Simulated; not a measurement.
# Sr on Ir(111): change of the work function, part 2 of 6

How does Sr on the fcc site change the work function of Ir(111) as the layer fills?

Plane-wave DFT, PBE, built-in PAW (the session's first sound run).

So far, work function, upper face (eV): step 2 (the clean slab) 5.50.

**3. The covered slab, k-mesh 5×5×1, coverage 0.111 ML**

System of this step: Sr/Ir(111). The cell holds 37 atoms: 36 Ir and 1 Sr. Cell: a = 8.146 Å, b = 8.146 Å, c = 27.797 Å, α = 90.0°, β = 90.0°, γ = 60.0°. Vacuum lies along c.

The clean slab as it ended is repeated in the plane and the adsorbate is set on one face; the cell's size fixes the coverage, and the k-mesh shrinks with it to keep the sampling density about even. Adsorbate and upper layers relax, since the dipole depends on the height.

Input file input.yaml:

```yaml
crystal:
  lattice:
    - [8.1458701194, 0.0, 0.0]
    - [4.0729350597, 7.0545304593, 0.0]
    - [0.0, 0.0, 27.7973937959]
  atoms:
    - { symbol: Ir, position: [0.0, 0.0, 0.3237713602] }
    - { symbol: Ir, position: [0.1111111111, 0.1111111111, 0.4035279392] }
    - { symbol: Ir, position: [0.2222222222, 0.2222222222, 0.4831960431] }
    - { symbol: Ir, position: [0.0, 0.0, 0.5625285188] }
    - { symbol: Ir, position: [0.0, 0.3333333333, 0.3237713602] }
    - { symbol: Ir, position: [0.1111111111, 0.4444444444, 0.4035279392] }
    - { symbol: Ir, position: [0.2222222222, 0.5555555556, 0.4831960431] }
    - { symbol: Ir, position: [0.0, 0.3333333333, 0.5625285188] }
    - { symbol: Ir, position: [0.0, 0.6666666667, 0.3237713602] }
    - { symbol: Ir, position: [0.1111111111, 0.7777777778, 0.4035279392] }
    - { symbol: Ir, position: [0.2222222222, 0.8888888889, 0.4831960431] }
    - { symbol: Ir, position: [0.0, 0.6666666667, 0.5625285188] }
    - { symbol: Ir, position: [0.3333333333, 0.0, 0.3237713602] }
    - { symbol: Ir, position: [0.4444444444, 0.1111111111, 0.4035279392] }
    - { symbol: Ir, position: [0.5555555556, 0.2222222222, 0.4831960431] }
    - { symbol: Ir, position: [0.3333333333, 0.0, 0.5625285188] }
    - { symbol: Ir, position: [0.3333333333, 0.3333333333, 0.3237713602] }
    - { symbol: Ir, position: [0.4444444444, 0.4444444444, 0.4035279392] }
    - { symbol: Ir, position: [0.5555555556, 0.5555555556, 0.4831960431] }
    - { symbol: Ir, position: [0.3333333333, 0.3333333333, 0.5625285188] }
    - { symbol: Ir, position: [0.3333333333, 0.6666666667, 0.3237713602] }
    - { symbol: Ir, position: [0.4444444444, 0.7777777778, 0.4035279392] }
    - { symbol: Ir, position: [0.5555555556, 0.8888888889, 0.4831960431] }
    - { symbol: Ir, position: [0.3333333333, 0.6666666667, 0.5625285188] }
    - { symbol: Ir, position: [0.6666666667, 0.0, 0.3237713602] }
    - { symbol: Ir, position: [0.7777777778, 0.1111111111, 0.4035279392] }
    - { symbol: Ir, position: [0.8888888889, 0.2222222222, 0.4831960431] }
    - { symbol: Ir, position: [0.6666666667, 0.0, 0.5625285188] }
    - { symbol: Ir, position: [0.6666666667, 0.3333333333, 0.3237713602] }
    - { symbol: Ir, position: [0.7777777778, 0.4444444444, 0.4035279392] }
    - { symbol: Ir, position: [0.8888888889, 0.5555555556, 0.4831960431] }
    - { symbol: Ir, position: [0.6666666667, 0.3333333333, 0.5625285188] }
    - { symbol: Ir, position: [0.6666666667, 0.6666666667, 0.3237713602] }
    - { symbol: Ir, position: [0.7777777778, 0.7777777778, 0.4035279392] }
    - { symbol: Ir, position: [0.8888888889, 0.8888888889, 0.4831960431] }
    - { symbol: Ir, position: [0.6666666667, 0.6666666667, 0.5625285188] }
    - { symbol: Sr, position: [0.1111111111, 0.1111111111, 0.6762286398] }
kpoints:
  mp_grid: { grid: [5, 5, 1] }
hamiltonian:
  xc: pbe
scf:
  occupations: { method: fermi_dirac, width: 0.1 }
  convergence: { dr2_threshold: 1.0e-08 }
efield:
  axis: 3
  dipole_correction: true
  ramp_position: 0.97
  ramp_width: 0.06
relax:
  f_tol: 0.02
  max_steps: 60
  constraints:
    - { sites: [0, 1, 4, 5, 8, 9, 12, 13, 16, 17, 20, 21, 24, 25, 28, 29, 32, 33] }
output:
  bader: true
  write_potential: true
  write_density: true
  volumetric_format: npy
```

On the command line:

```sh
dft run input.yaml --threads 4 --pin off --max-ram 12288MiB --backend cpu --events-out ev --progress --plain --runs-dir out
```

Numbers of over 12 decimals in the logs are rounded to 6 here.

Log:

```text
[...]
Crystal: 37 atoms, lattice volume = 1597.385 Å³
Basis set: ecut = 420 eV, 31215 PW (Γ), exchange–correlation on 120×120×384 points (8 copies of the dense FFT grid, shifted against one another)
Bands: 374, of which v1, the nominal top of the filled ones, is band 311 counted from 1 (310 counted from 0)
Symmetry: 6 space group operations
[...]
k-points: 5 of 25 (time reversal used)
[...]
SCF iter   1: F=—  HF=-433201.386995 eV  |F-HF|=—  |Δ(HF+E_count)|=         —  Δρ=8.26e-3  dr2=1.46e1  ethr=1.77e-3  p=1.078 e·Å  D=1.22e-1 V/Å  ΔV_dip=-3.39 eV  dr2_dipole=4.53e-1  V_vac-E_F(+/−)=1.74/5.13 eV  ⟨swp⟩=13.6  Hψ=8736  notcnv=0  defer=48
[...]
SCF iter  13: F=-433201.102628 eV  HF=-433201.102628 eV  |F-HF|=2.50e-9  |Δ(HF+E_count)|=   5.47e-9  Δρ=2.84e-7  dr2=6.21e-9  ethr=1.61e-12  p=1.000 e·Å  D=1.13e-1 V/Å  ΔV_dip=-3.15 eV  dr2_dipole=9.46e-10  V_vac-E_F(+/−)=2.36/5.50 eV  ⟨swp⟩=11.8  Hψ=14292  notcnv=0
SCF 1 converged in 13 iterations: F = -433201.102628 eV  dr2 = 6.21e-9
[...]
relax step   1: F+E_penalty+E_count = -433201.10262839 eV  Δ(F+E_penalty+E_count) = +0.000e0 eV  max|allowed force component| = 1.994e0 eV/Å  Δτ_max = 0.0000 Å  (13 SCF iters, accepted)
[...]
SCF iter   1: F=—  HF=-433201.577099 eV  |F-HF|=—  |Δ(HF+E_count)|=         —  Δρ=2.74e-3  dr2=8.82e-1  ethr=1.04e-4  p=1.000 e·Å  D=1.13e-1 V/Å  ΔV_dip=-3.15 eV  dr2_dipole=1.19e-1  V_vac-E_F(+/−)=2.37/5.51 eV  ⟨swp⟩=2.2  Hψ=5969  notcnv=0  defer=38
[...]
eigensolver tolerance schedule calibrated: the retry pair's looser diagonalisation under-reported the residual by θ = 0.27 (0.18/decade); ethr = c·dr2/N_el runs at the constant in force after the calibration composes with the one it found (an armed cap, an earlier calibration), c = 3.0e-2
[...]
SCF iter   2: F=—  HF=-433201.540859 eV  |F-HF|=—  |Δ(HF+E_count)|=   3.62e-2  Δρ=1.12e-3  dr2=5.02e-2  ethr=4.25e-5  p=1.068 e·Å  D=1.21e-1 V/Å  ΔV_dip=-3.36 eV  dr2_dipole=4.52e-3  V_vac-E_F(+/−)=2.14/5.50 eV  ⟨swp⟩=3.0  Hψ=3790  notcnv=0  defer=38
[...]
SCF iter  11: F=-433201.537756 eV  HF=-433201.537756 eV  |F-HF|=1.63e-9  |Δ(HF+E_count)|=   2.84e-8  Δρ=3.73e-7  dr2=7.81e-9  ethr=1.00e-12  p=1.087 e·Å  D=1.23e-1 V/Å  ΔV_dip=-3.42 eV  dr2_dipole=4.21e-10  V_vac-E_F(+/−)=2.08/5.50 eV  ⟨swp⟩=12.0  Hψ=14513  notcnv=0
SCF 2 converged in 11 iterations: F = -433201.537756 eV  dr2 = 7.81e-9
[...]
relax step   2: F+E_penalty+E_count = -433201.53775634 eV  Δ(F+E_penalty+E_count) = -4.351e-1 eV  max|allowed force component| = 1.910e0 eV/Å  Δτ_max = 0.1949 Å  (11 SCF iters, accepted)
SCF iter   1: F=—  HF=-433201.900437 eV  |F-HF|=—  |Δ(HF+E_count)|=         —  Δρ=2.86e-3  dr2=8.09e-1  ethr=1.30e-3  p=1.087 e·Å  D=1.23e-1 V/Å  ΔV_dip=-3.42 eV  dr2_dipole=1.25e-1  V_vac-E_F(+/−)=2.10/5.52 eV  ⟨swp⟩=8.2  Hψ=3850  notcnv=0  defer=27
[...]
SCF iter  12: F=-433201.887109 eV  HF=-433201.887109 eV  |F-HF|=4.66e-10  |Δ(HF+E_count)|=   1.13e-8  Δρ=2.26e-7  dr2=2.44e-9  ethr=1.61e-12  p=1.152 e·Å  D=1.31e-1 V/Å  ΔV_dip=-3.63 eV  dr2_dipole=1.55e-11  V_vac-E_F(+/−)=1.88/5.51 eV  ⟨swp⟩=11.2  Hψ=13504  notcnv=0
SCF 3 converged in 12 iterations: F = -433201.887109 eV  dr2 = 2.44e-9
[...]
relax step   3: F+E_penalty+E_count = -433201.88710902 eV  Δ(F+E_penalty+E_count) = -3.494e-1 eV  max|allowed force component| = 1.387e0 eV/Å  Δτ_max = 0.1933 Å  (12 SCF iters, accepted)
[...]
relax step   4: F+E_penalty+E_count = -433202.06267437 eV  Δ(F+E_penalty+E_count) = -1.756e-1 eV  max|allowed force component| = 2.651e-1 eV/Å  Δτ_max = 0.1949 Å  (10 SCF iters, accepted)
[...]
relax step   5: F+E_penalty+E_count = -433202.08387285 eV  Δ(F+E_penalty+E_count) = -2.120e-2 eV  max|allowed force component| = 6.348e-2 eV/Å  Δτ_max = 0.0673 Å  (9 SCF iters, accepted)
[...]
relax step   6: F+E_penalty+E_count = -433202.08482044 eV  Δ(F+E_penalty+E_count) = -9.476e-4 eV  max|allowed force component| = 2.035e-2 eV/Å  Δτ_max = 0.0064 Å  (7 SCF iters, accepted)
SCF iter   1: F=—  HF=-433202.081586 eV  |F-HF|=—  |Δ(HF+E_count)|=         —  Δρ=5.93e-5  dr2=1.64e-4  ethr=4.12e-7  p=1.102 e·Å  D=1.25e-1 V/Å  ΔV_dip=-3.47 eV  dr2_dipole=4.36e-5  V_vac-E_F(+/−)=2.03/5.50 eV  ⟨swp⟩=4.0  Hψ=2896  notcnv=0  defer=61
[...]
SCF iter   6: F=-433202.084883 eV  HF=-433202.084883 eV  |F-HF|=1.19e-8  |Δ(HF+E_count)|=   4.48e-8  Δρ=2.82e-7  dr2=2.09e-9  ethr=1.61e-12  p=1.101 e·Å  D=1.25e-1 V/Å  ΔV_dip=-3.47 eV  dr2_dipole=2.04e-11  V_vac-E_F(+/−)=2.03/5.50 eV  ⟨swp⟩=11.8  Hψ=14309  notcnv=0
SCF 7 converged in 6 iterations: F = -433202.084883 eV  dr2 = 2.09e-9
relax step   7: F+E_penalty+E_count = -433202.08488253 eV  Δ(F+E_penalty+E_count) = -6.209e-5 eV  max|allowed force component| = 3.303e-3 eV/Å  Δτ_max = 0.0017 Å  (6 SCF iters, accepted)
NSCF: frozen V_eff on 5 k-points
[...]
WARN: The output density's exchange-correlation potential varies sharply where the density is thin. Do not read a vacuum level from v_tot or v_xc, or from such a field of the output density. On a cell that repeats whose density bears no net charge and no dipole along the vacuum's axis use v_es (v_loc + v_h of the components); under efield.dipole_correction with no amplitude use v_es + v_field, which holds any externa [...]
SCF converged after 6 iterations
Free energy (F): -433202.084883 eV
[...]
Internal energy: -433200.754284 eV  (E = F + TS)
E sigma→0 (E₀):  -433201.419583 eV
Entropy (-TS):   -1.330599 eV (-35.962 meV/atom)
Fermi energy:    5.923966 eV
Dipole field:    D = 0.124774 V/Å  (p = 1.101466 e·Å, saw-weighted, corrected)
Work function:   Φ+ = 2.0339 eV   Φ− = 5.5022 eV
[...]
--- Forces (eV/Å), atoms counted from 1 ---
  atom   1  Ir     0.01028742     0.00593944     0.14164594
  atom   2  Ir    -0.00000000     0.00000000    -0.04131589
  atom   3  Ir    -0.00085277    -0.00049234     0.00085388
  atom   4  Ir    -0.00286026    -0.00165137    -0.00035125
  atom   5  Ir     0.00000000    -0.01187888     0.14164594
  atom   6  Ir     0.03469921    -0.01579995    -0.15278974
  atom   7  Ir    -0.00045779     0.00026431    -0.00061317
  atom   8  Ir    -0.00000000     0.00330275    -0.00035125
  atom   9  Ir    -0.03705884     0.02139593     0.19291070
  atom  10  Ir     0.03103276    -0.02215042    -0.15278974
  atom  11  Ir     0.00000000     0.00098469     0.00085388
  atom  12  Ir    -0.00079484     0.00045890    -0.00018282
  atom  13  Ir    -0.01028742     0.00593944     0.14164594
  atom  14  Ir     0.00366644     0.03795037    -0.15278974
  atom  15  Ir     0.00000000    -0.00052861    -0.00061317
  atom  16  Ir     0.00286026    -0.00165137    -0.00035125
  atom  17  Ir    -0.00093337    -0.00053888     0.12314219
  atom  18  Ir     0.00000000     0.00000000    -0.08387196
  atom  19  Ir     0.00045779     0.00026431    -0.00061317
  atom  20  Ir     0.00057421     0.00033152    -0.00108888
  atom  21  Ir    -0.00000000     0.00107777     0.12314219
  atom  22  Ir    -0.03103276    -0.02215042    -0.15278974
  atom  23  Ir    -0.00194190     0.00112116     0.00118539
  atom  24  Ir     0.00000000    -0.00066304    -0.00108888
  atom  25  Ir     0.00000000    -0.04279186     0.19291070
  atom  26  Ir    -0.00366644     0.03795037    -0.15278974
  atom  27  Ir     0.00085277    -0.00049234     0.00085388
  atom  28  Ir    -0.00000000    -0.00091780    -0.00018282
  atom  29  Ir     0.00093337    -0.00053888     0.12314219
  atom  30  Ir    -0.03469921    -0.01579995    -0.15278974
  atom  31  Ir    -0.00000000    -0.00224231     0.00118539
  atom  32  Ir    -0.00057421     0.00033152    -0.00108888
  atom  33  Ir     0.03705884     0.02139593     0.19291070
  atom  34  Ir     0.00000000     0.00000000    -0.33162821
  atom  35  Ir     0.00194190     0.00112116     0.00118539
  atom  36  Ir     0.00079484     0.00045890    -0.00018282
  atom  37  Sr     0.00000000    -0.00000000     0.00104386
  max |Σ_I F_I| component: 4.71e-6 eV/Å
--- Band table (eV; the first three rows and the last of 5) ---
  k-point 0: bands = [... 307 lower, 5.6680, 5.6781, 5.6781, 5.8286, 5.8977, 5.9019, 5.9019, 5.9329, ... 59 higher]
  k-point 1: bands = [... 307 lower, 5.5963, 5.8463, 5.8546, 5.9620, 5.9819, 5.9935, 6.0092, 6.0299, ... 59 higher]
  k-point 2: bands = [... 307 lower, 5.6615, 5.6701, 5.8401, 5.9735, 6.0197, 6.0280, 6.0287, 6.0348, ... 59 higher]
  k-point 4: bands = [... 307 lower, 5.7500, 5.8715, 5.9028, 5.9564, 5.9758, 6.0366, 6.0434, 6.2111, ... 59 higher]
--- Relaxed structure (7 steps of the walk, 7 accepted, 0 SCFs on fresh bases) ---
  F+E_penalty+E_count = -433202.08488253 eV   max|allowed force component| = 3.303e-3 eV/Å
  atoms:
    - { symbol: Ir, position: [1.1111113280699725e-11, 1.1111113280699718e-11, 0.323771] }
    - { symbol: Ir, position: [0.111111, 0.111111, 0.4035279392] }
    - { symbol: Ir, position: [0.221874, 0.221874, 0.483494] }
    - { symbol: Ir, position: [-0.00200212, -0.00200212, 0.563147] }
    - { symbol: Ir, position: [1.1111112030448567e-11, 0.333333, 0.323771] }
    - { symbol: Ir, position: [0.111111, 0.444444, 0.4035279392] }
    - { symbol: Ir, position: [0.222381, 0.555476, 0.483612] }
    - { symbol: Ir, position: [-0.00200212, 0.337338, 0.563147] }
    - { symbol: Ir, position: [-2.2222168549745902e-11, 0.666667, 0.323771] }
    - { symbol: Ir, position: [0.111111, 0.777778, 0.4035279392] }
    - { symbol: Ir, position: [0.221874, 0.889586, 0.483494] }
    - { symbol: Ir, position: [-0.000266738, 0.666800, 0.562776] }
    - { symbol: Ir, position: [0.333333, 1.1111113280699718e-11, 0.323771] }
    - { symbol: Ir, position: [0.444444, 0.111111, 0.4035279392] }
    - { symbol: Ir, position: [0.555476, 0.222381, 0.483612] }
    - { symbol: Ir, position: [0.337338, -0.00200212, 0.563147] }
    - { symbol: Ir, position: [0.333333, 0.333333, 0.323771] }
    - { symbol: Ir, position: [0.444444, 0.444444, 0.4035279392] }
    - { symbol: Ir, position: [0.555476, 0.555476, 0.483612] }
    - { symbol: Ir, position: [0.333468, 0.333468, 0.563292] }
    - { symbol: Ir, position: [0.333333, 0.666667, 0.323771] }
    - { symbol: Ir, position: [0.444444, 0.777778, 0.4035279392] }
    - { symbol: Ir, position: [0.556515, 0.888409, 0.482883] }
    - { symbol: Ir, position: [0.333468, 0.666397, 0.563292] }
    - { symbol: Ir, position: [0.666667, -2.2222204306928896e-11, 0.323771] }
    - { symbol: Ir, position: [0.777778, 0.111111, 0.4035279392] }
    - { symbol: Ir, position: [0.889586, 0.221874, 0.483494] }
    - { symbol: Ir, position: [0.666800, -0.000266738, 0.562776] }
    - { symbol: Ir, position: [0.666667, 0.333333, 0.323771] }
    - { symbol: Ir, position: [0.777778, 0.444444, 0.4035279392] }
    - { symbol: Ir, position: [0.888409, 0.556515, 0.482883] }
    - { symbol: Ir, position: [0.666397, 0.333468, 0.563292] }
    - { symbol: Ir, position: [0.666667, 0.666667, 0.323771] }
    - { symbol: Ir, position: [0.777778, 0.777778, 0.4035279392] }
    - { symbol: Ir, position: [0.888409, 0.888409, 0.482883] }
    - { symbol: Ir, position: [0.666800, 0.666800, 0.562776] }
    - { symbol: Sr, position: [0.111111, 0.111111, 0.652700] }
--- Bader charges: 37 sites ---
  site symbol  charge [e]  shift [e]
     0     Ir     -0.0625     0.0000
     1     Ir      0.0624     0.0000
     2     Ir      0.0468     0.0000
     3     Ir     -0.3319     0.0000
     4     Ir     -0.0625     0.0000
     5     Ir      0.0620     0.0000
     6     Ir      0.0584     0.0000
     7     Ir     -0.3319     0.0000
     8     Ir     -0.0610     0.0000
     9     Ir      0.0620     0.0000
    10     Ir      0.0468     0.0000
    11     Ir     -0.1115     0.0000
    12     Ir     -0.0625     0.0000
    13     Ir      0.0621     0.0000
    14     Ir      0.0584     0.0000
    15     Ir     -0.3319     0.0000
    16     Ir     -0.0642     0.0000
    17     Ir      0.0609     0.0000
    18     Ir      0.0584     0.0000
    19     Ir     -0.1439     0.0000
    20     Ir     -0.0642     0.0000
    21     Ir      0.0621     0.0000
    22     Ir      0.0550     0.0000
    23     Ir     -0.1438     0.0000
    24     Ir     -0.0610     0.0000
    25     Ir      0.0620     0.0000
    26     Ir      0.0468     0.0000
    27     Ir     -0.1115     0.0000
    28     Ir     -0.0643     0.0000
    29     Ir      0.0620     0.0000
    30     Ir      0.0551     0.0000
    31     Ir     -0.1438     0.0000
    32     Ir     -0.0610     0.0000
    33     Ir      0.0748     0.0000
    34     Ir      0.0551     0.0000
    35     Ir     -0.1114     0.0000
    36     Sr      1.2735     0.0000
  estimated error of the sums over rays = 5.3e-4 e
```

Elapsed: 21 min, on 4 threads of Arm Neoverse V1, shared host; peak memory 8.4 GiB; 82 min of CPU time.

The steps of the relaxation:

```
step  energy less that of the first step (eV)  largest force component (eV/Å)
   1                                   0.0000                          1.9939
   2                                  -0.4351                          1.9096
   3                                  -0.7845                          1.3866
   4                                  -0.9600                          0.2651
   5                                  -0.9812                          0.0635
   6                                  -0.9822                          0.0204
   7                                  -0.9823                          0.0033
```

The run keeps the 6 symmetry operations that it works with, so distortions that break them were not tested.

The atoms that moved most (Å):

```
atom      dx      dy      dz  length
Sr37   0.000   0.000  -0.654   0.654
 Ir8   0.000   0.028   0.017   0.033
 Ir4  -0.024  -0.014   0.017   0.033
Ir16   0.024  -0.014   0.017   0.033
Ir32  -0.002   0.001   0.021   0.021
Ir24   0.000  -0.002   0.021   0.021
Ir20   0.002   0.001   0.021   0.021
Ir15   0.000   0.001   0.012   0.012
```

The relaxed structure:

```xyz
37
Lattice="8.1459 0.0000 0.0000 4.0729 7.0545 0.0000 0.0000 0.0000 27.7974" Properties=species:S:1:pos:R:3
Ir    0.0000    0.0000    9.0000
Ir    1.3576    0.7838   11.2170
Ir    2.7110    1.5652   13.4399
Ir   -0.0245   -0.0141   15.6540
Ir    1.3576    2.3515    9.0000
Ir    2.7153    3.1353   11.2170
Ir    4.0739    3.9186   13.4431
Ir    1.3576    2.3798   15.6540
Ir    2.7153    4.7030    9.0000
Ir    4.0729    5.4869   11.2170
Ir    5.4306    6.2756   13.4399
Ir    2.7137    4.7040   15.6437
Ir    2.7153    0.0000    9.0000
Ir    4.0729    0.7838   11.2170
Ir    5.4306    1.5688   13.4431
Ir    2.7398   -0.0141   15.6540
Ir    4.0729    2.3515    9.0000
Ir    5.4306    3.1353   11.2170
Ir    6.7873    3.9186   13.4431
Ir    4.0746    2.3525   15.6581
Ir    5.4306    4.7030    9.0000
Ir    6.7882    5.4869   11.2170
Ir    8.1517    6.2673   13.4229
Ir    5.4306    4.7011   15.6581
Ir    5.4306    0.0000    9.0000
Ir    6.7882    0.7838   11.2170
Ir    8.1501    1.5652   13.4399
Ir    5.4306   -0.0019   15.6437
Ir    6.7882    2.3515    9.0000
Ir    8.1459    3.1353   11.2170
Ir    9.5035    3.9260   13.4229
Ir    6.7866    2.3525   15.6581
Ir    8.1459    4.7030    9.0000
Ir    9.5035    5.4869   11.2170
Ir   10.8553    6.2673   13.4229
Ir    8.1475    4.7040   15.6437
Sr    1.3576    0.7838   18.1433
```

Numbers from this step:

* energy at zero smearing: -433201.4196 eV
* work function, upper face: 2.034 eV
* work function, lower face: 5.502 eV
* dipole along the normal: 1.101 e·Å
* step between the vacuum levels: -3.468 eV

Running mean over 2.217 Å of the planar mean; the ramp of the sawtooth is left out. Electron's electrostatic potential energy less the Fermi level against z:

```
z (Å)  electron's electrostatic potential energy less the Fermi level (eV)
    4                                                                 5.50
    5                                                                 5.50
    6                                                                 5.42
    7                                                                 4.26
    8                                                                -5.49
    9                                                                -12.7
   10                                                                -13.3
   11                                                                -13.5
   12                                                                -13.6
   13                                                                -13.6
   14                                                                -13.5
   15                                                                -13.2
   16                                                                -11.9
   17                                                                -2.76
   18                                                                0.860
   19                                                                0.787
   20                                                                 1.86
   21                                                                 2.01
   22                                                                 2.03
   23                                                                 2.03
   24                                                                 2.03
```

The relaxation took 7 steps and lowered the energy by 0.98 eV; the largest force on the free atoms ends at 0.0033 eV/Å.

The covered face has 2.03 eV, -3.46 eV against the clean one; the bare back face has moved by +0.00 eV, a measure of how thin the slab is.

(Part 2 of 6 ends here.)

[Logs are printed without paths, hosts, clocks, repeated set-up lines and the standing remarks that a program may print on its own settings, such as how far it seeks lower states.]

[Hosts, paths, dates, database ids (printed as entryN), source tags and the programs' standing remarks are cut or masked in the printed files.]

[Maps of the electrostatic potential energy from the program leave out the sawtooth potential of an applied field or a dipole correction, so their vacuum need not be flat; planar profiles and work functions include it.]
